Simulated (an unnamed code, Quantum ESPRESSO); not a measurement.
# Mg(0001), 3 layers, 2×2 cell, C on a top site: simulated STM images, part 4 of 5

Wanted: constant-height and constant-current maps of Mg(0001), 3 layers, 2×2 cell, C on a top site.

Quantum ESPRESSO 7.5; plane-wave DFT, PBE, GBRV ultrasoft pseudopotentials; geometry and cross-check by the unnamed code with PAW datasets.

So far. Step 2 (Relaxation with the unnamed code): The relaxation lowers the energy by 46 meV an atom. Held were the atoms numbered 1, 2, 3 and 4; the forces quoted are those on the free ones. Step 4 (Electrostatic potential): The vacuum slopes by 79 meV/Å, alike on both sides: the field of the images of an uncorrected polar slab, so these levels are no clean work functions.

## Step 8: Image for the window -1.5 to 0 eV

The input, ildos2.in:

```
&inputpp
  prefix = 'nscf'
  outdir = './out'
  filplot = 'ildos2.dat'
  plot_num = 10
  emin = -2.1979
  emax = -0.6979
/
```

Run with:

```
$ OMP_NUM_THREADS=1 mpirun -n 4 pp.x -in ildos2.in > ildos2.out
```

Read from the output:

```
corrugation, -1.5 to 0 eV, current set at 2.5 Å                                   : 0.8474 Å
corrugation, -1.5 to 0 eV, current set at 3.5 Å                                   : 0.7294 Å
decay constant κ of the states from -1.5 to 0 eV (the density falls as exp(−2κz)) : 1.204 Å⁻¹
```

Window -1.5 to 0 eV. Planar mean of the window's density against height over the top atom:

| height over the top atom (Å) | planar mean of the window's density (e/Å³) |
| --- | --- |
| 1.50 | 0.00489 |
| 1.70 | 0.00304 |
| 1.90 | 0.00188 |
| 2.10 | 0.00117 |
| 2.30 | 7.3e-4 |
| 2.50 | 4.5e-4 |
| 2.70 | 2.8e-4 |
| 2.90 | 1.7e-4 |
| 3.10 | 1.1e-4 |
| 3.30 | 6.6e-5 |
| 3.50 | 4.1e-5 |
| 3.70 | 2.5e-5 |
| 3.90 | 1.5e-5 |
| 4.10 | 9.6e-6 |
| 4.30 | 6.0e-6 |
| 4.50 | 3.7e-6 |
| 4.70 | 2.3e-6 |
| 4.90 | 1.4e-6 |

Tip height over the top atom over a1 and a2. Window -1.5 to 0 eV about the Fermi level; constant current, set by the mean density at 2.5 Å.

Ten even steps from '_' (2.14 Å) to '@' (2.98 Å), each cell a mean:
```
@@@@@@@@%%%%##**++==--::..____________..::--==++**##%%%%@@@@
@@@@@@@@%%%%##**++==--::....____________..::--==++**##%%%%@@
%%%%@@%%%%%%##****++==--::..______________..::--==++**####%%
####%%%%%%####**++++==--::..________________..::::--==++**##
****########****++====--::....________________....::--==++++
==++++++**++++++====--::::....__________________....::::--==
----==============----::....________________________....::::
::::::------------::::......____________________________....
........::::::::::........__________________________________
______................______________________________________
____________________________________________________________
__________________________________________..........________
____________________________________........................
......____________________________......::::::------::::::::
--::::....________________________....::::----============--
==----::....____________________....::::--====++++++++++++==
++++==----::....________________....::----==++++************
##****++==--::....______________....::--==++++**######%%####
%%####**++==--::....______________..::--==++****##%%%%%%%%%%
@@%%%%####**++==--::..____________....::--==++**##%%%%@@@@@@
@@@@@@%%####**++--::....____________..::--==++**##%%%%@@@@@@
@@@@@@@@%%##**++==--::....__________....::--++**##%%%%@@@@@@
```
Columns: a1 from 0 to 0.967; rows upwards: a2 from 0 to 0.967.

## Step 9: Cross-check with the unnamed code

As a check, the same structure is run in the unnamed code.

Level of this step: plane-wave DFT, PBE, unnamed-code PAW (unnamed code).

The input, input.yaml:

```yaml
crystal:
  lattice:
    - [6.42, 0.0, 0.0]
    - [3.21, 5.5598830923, 0.0]
    - [0.0, 0.0, 22.21304]
  atoms:
    - { symbol: Mg, position: [0.0, 0.0, 0.3376395126] }
    - { symbol: Mg, position: [0.0, 0.5, 0.3376395126] }
    - { symbol: Mg, position: [0.5, 0.0, 0.3376395126] }
    - { symbol: Mg, position: [0.5, 0.5, 0.3376395126] }
    - { symbol: Mg, position: [0.3333333333, 0.3333333333, 0.479343522] }
    - { symbol: Mg, position: [0.3443904382, 0.8278047809, 0.455054383] }
    - { symbol: Mg, position: [0.8278047809, 0.3443904382, 0.455054383] }
    - { symbol: Mg, position: [0.8278047809, 0.8278047809, 0.455054383] }
    - { symbol: Mg, position: [0.0, 0.0, 0.5577365054] }
    - { symbol: Mg, position: [-0.0018485546, 0.5009242773, 0.6088811794] }
    - { symbol: Mg, position: [0.5009242773, -0.0018485546, 0.6088811794] }
    - { symbol: Mg, position: [0.5009242773, 0.5009242773, 0.6088811794] }
    - { symbol: C, position: [0.0, 0.0, 0.6509052135] }
kpoints:
  mp_grid: { grid: [12, 12, 1] }
hamiltonian:
  xc: pbe
scf:
  occupations: { method: fermi_dirac, width: 0.05 }
  convergence: { dr2_threshold: 1.0e-08 }
output:
  band_densities:
    - { e_range: [-0.5, 0.0] }
    - { e_range: [0.0, 0.5] }
    - { e_range: [-1.5, 0.0] }
  write_potential: true
  write_density: true
  volumetric_format: npy
```

Run with:

```
$ dft run input.yaml --threads 4 --pin off --max-ram 8192MiB --backend cpu --events-out ev --progress --plain --runs-dir out
```

Numbers of over 12 decimals in the logs are rounded to 6 here.

What it wrote:

```text
[...]
Crystal: 13 atoms, lattice volume = 792.882 Å³
Basis set: ecut = 420 eV, 15567 PW (Γ)
Bands: 75, of which v1, the nominal top of the filled ones, is band 62 counted from 1 (61 counted from 0)
Symmetry: 6 space group operations
[...]
k-points: 19 of 144 (time reversal used)
[...]
SCF iter   1: F=—  HF=-23328.557037 eV  |F-HF|=—  |Δ(HF+E_count)|=         —  Δρ=4.85e-3  dr2=9.77e-1  ethr=1.77e-3  ⟨swp⟩=12.9  Hψ=7562  notcnv=0  defer=24
[...]
SCF iter   8: F=-23328.513570 eV  HF=-23328.513570 eV  |F-HF|=1.66e-9  |Δ(HF+E_count)|=   1.25e-8  Δρ=4.56e-7  dr2=3.19e-9  ethr=8.06e-12  ⟨swp⟩=15.8  Hψ=4534  notcnv=0
SCF 1 converged in 8 iterations: F = -23328.513570 eV  dr2 = 3.19e-9
[...]
SCF converged after 8 iterations
Free energy (F): -23328.513570 eV
[...]
Internal energy: -23328.459799 eV  (E = F + TS)
E sigma→0 (E₀):  -23328.486685 eV
Entropy (-TS):   -0.053771 eV (-4.136 meV/atom)
Fermi energy:    -0.599709 eV
[...]
--- Band table (eV; the first three rows and the last of 19) ---
  k-point 0: bands = [... 58 lower, -1.6257, -1.6257, -1.6237, -1.0733, -0.8863, -0.4834, -0.4834, -0.1520, ... 9 higher]
  k-point 1: bands = [... 58 lower, -1.5161, -1.4463, -1.2891, -1.1685, -0.8674, -0.5015, -0.4706, -0.1017, ... 9 higher]
  k-point 2: bands = [... 58 lower, -1.4068, -1.1591, -1.1562, -0.9723, -0.8137, -0.4733, -0.2664, 0.0368, ... 9 higher]
  k-point 18: bands = [... 58 lower, -0.8135, -0.6560, -0.6258, -0.5742, -0.2683, -0.2438, -0.0282, 0.0852, ... 9 higher]
--- Band densities, each state counted as filled ---
  window                                       electrons  max residual (eV)  cut levels
  e_range: [-0.5, 0]                            4.152778             1.1e-5           0
  e_range: [0, 0.5]                             3.597222             2.3e-4           0
  e_range: [-1.5, 0]                           10.805556             1.1e-5           0
```

It took 25 s on 4 threads; peak memory 2.1 GiB.

This step gave:

```
free energy                                                                       : -23328.5136 eV
energy at zero smearing                                                           : -23328.4867 eV
smearing term TS                                                                  : 0.05377 eV
Fermi energy                                                                      : -0.5997 eV
corrugation, -0.5 to 0 eV, current set at 2.5 Å                                   : 1.063 Å
corrugation, -0.5 to 0 eV, current set at 3.5 Å                                   : 0.8504 Å
decay constant κ of the states from -0.5 to 0 eV (the density falls as exp(−2κz)) : 1.176 Å⁻¹
apparent barrier height (κ/0.512)², -0.5 to 0 eV                                  : 5.269 eV
corrugation, 0 to 0.5 eV, current set at 2.5 Å                                    : 0.8167 Å
corrugation, 0 to 0.5 eV, current set at 3.5 Å                                    : 0.6731 Å
apparent barrier height (κ/0.512)², 0 to 0.5 eV                                   : 4.852 eV
corrugation, -1.5 to 0 eV, current set at 2.5 Å                                   : 0.8400 Å
corrugation, -1.5 to 0 eV, current set at 3.5 Å                                   : 0.6655 Å
decay constant κ of the states from -1.5 to 0 eV (the density falls as exp(−2κz)) : 1.198 Å⁻¹
```

Tip height over the top atom over a1 and a2. Window -0.5 to 0 eV about the Fermi level; constant current, set by the mean density at 2.5 Å.

Ten even steps from '_' (1.99 Å) to '@' (3.05 Å), each cell a mean:
```
@@@@@@@@%%%%##**++==--::..__________....::--++**####%%@@@@@@
@@@@@@@@@@%%####**++==--....__________..::::==++**####%%@@@@
@@@@@@@@%%%%####**++==--::..____________....::--++++**##%%%%
%%%%%%%%%%%%####**++==--::..______________....::--==++**####
##############**++++==--::....______________....::--==++++**
++************++++====--::....__________________..::::--==++
====++++++++++++====--::::..______________________....::::--
::------======------::::....__________________________....::
....::::::::::::::::::......______________________________..
____....................____________________________________
____________________________________________________________
________________________________________............________
____________________________________........::::::::........
......____________________________....::::::------------::::
--::::....______________________....::::----==============--
====--::....____________________....::--====++++++****++++++
**++====--::....________________..::::--==++******########**
####**++==--::::..______________..::::--==++**######%%%%%%##
%%%%##**++++==--::..____________....::--==++**##%%%%%%%%%%%%
@@@@%%####**++==--::..__________....::--==++**##%%%%@@@@@@@@
@@@@@@%%%%##**++==--::..__________..::--==++**##%%%%@@@@@@@@
@@@@@@@@%%%%##**++==::....__________..::--==++**##%%@@@@@@@@
```
Columns: a1 from 0 to 0.978; rows upwards: a2 from 0 to 0.978.

Tip height over the top atom over a1 and a2. Window -0.5 to 0 eV about the Fermi level; constant current, set by the mean density at 3.5 Å.

Values in Å, 12 rows by 16 columns, each cell a mean:
```
3.92 3.90 3.85 3.76 3.64 3.49 3.33 3.22 3.17 3.20 3.31 3.46 3.61 3.74 3.83 3.89
3.85 3.86 3.83 3.77 3.67 3.53 3.39 3.25 3.16 3.15 3.20 3.31 3.46 3.60 3.72 3.80
3.72 3.75 3.75 3.71 3.63 3.53 3.40 3.27 3.17 3.12 3.12 3.18 3.29 3.42 3.54 3.65
3.53 3.58 3.60 3.59 3.54 3.46 3.36 3.26 3.17 3.11 3.09 3.10 3.16 3.24 3.35 3.45
3.33 3.38 3.42 3.42 3.40 3.36 3.29 3.22 3.16 3.12 3.10 3.10 3.11 3.14 3.19 3.26
3.19 3.22 3.24 3.26 3.25 3.24 3.21 3.18 3.16 3.15 3.15 3.16 3.16 3.16 3.16 3.17
3.19 3.17 3.15 3.15 3.14 3.14 3.15 3.16 3.18 3.22 3.25 3.28 3.29 3.28 3.26 3.23
3.33 3.25 3.19 3.13 3.11 3.10 3.11 3.15 3.21 3.29 3.36 3.42 3.46 3.47 3.45 3.40
3.53 3.44 3.33 3.23 3.15 3.11 3.11 3.15 3.23 3.34 3.45 3.54 3.61 3.64 3.64 3.61
3.72 3.63 3.52 3.39 3.26 3.17 3.13 3.15 3.23 3.36 3.49 3.61 3.71 3.76 3.79 3.77
3.85 3.79 3.69 3.56 3.41 3.27 3.18 3.16 3.21 3.33 3.48 3.62 3.74 3.82 3.87 3.88
3.92 3.88 3.80 3.69 3.54 3.39 3.25 3.18 3.19 3.27 3.41 3.57 3.70 3.81 3.89 3.92
```
Columns: a1 from 0 to 0.978; rows upwards: a2 from 0 to 0.978.

(Part 4 of 5 ends here.)

[Logs are printed without paths, hosts, clocks, repeated set-up lines and the standing remarks that a program may print on its own settings, such as how far it seeks lower states.]

[Hosts, paths, dates, database ids (printed as entryN), source tags and the programs' standing remarks are cut or masked in the printed files.]

[Maps of the electrostatic potential energy from the unnamed code leave out the sawtooth potential of an applied field or a dipole correction, so their vacuum need not be flat; planar profiles and work functions include it.]
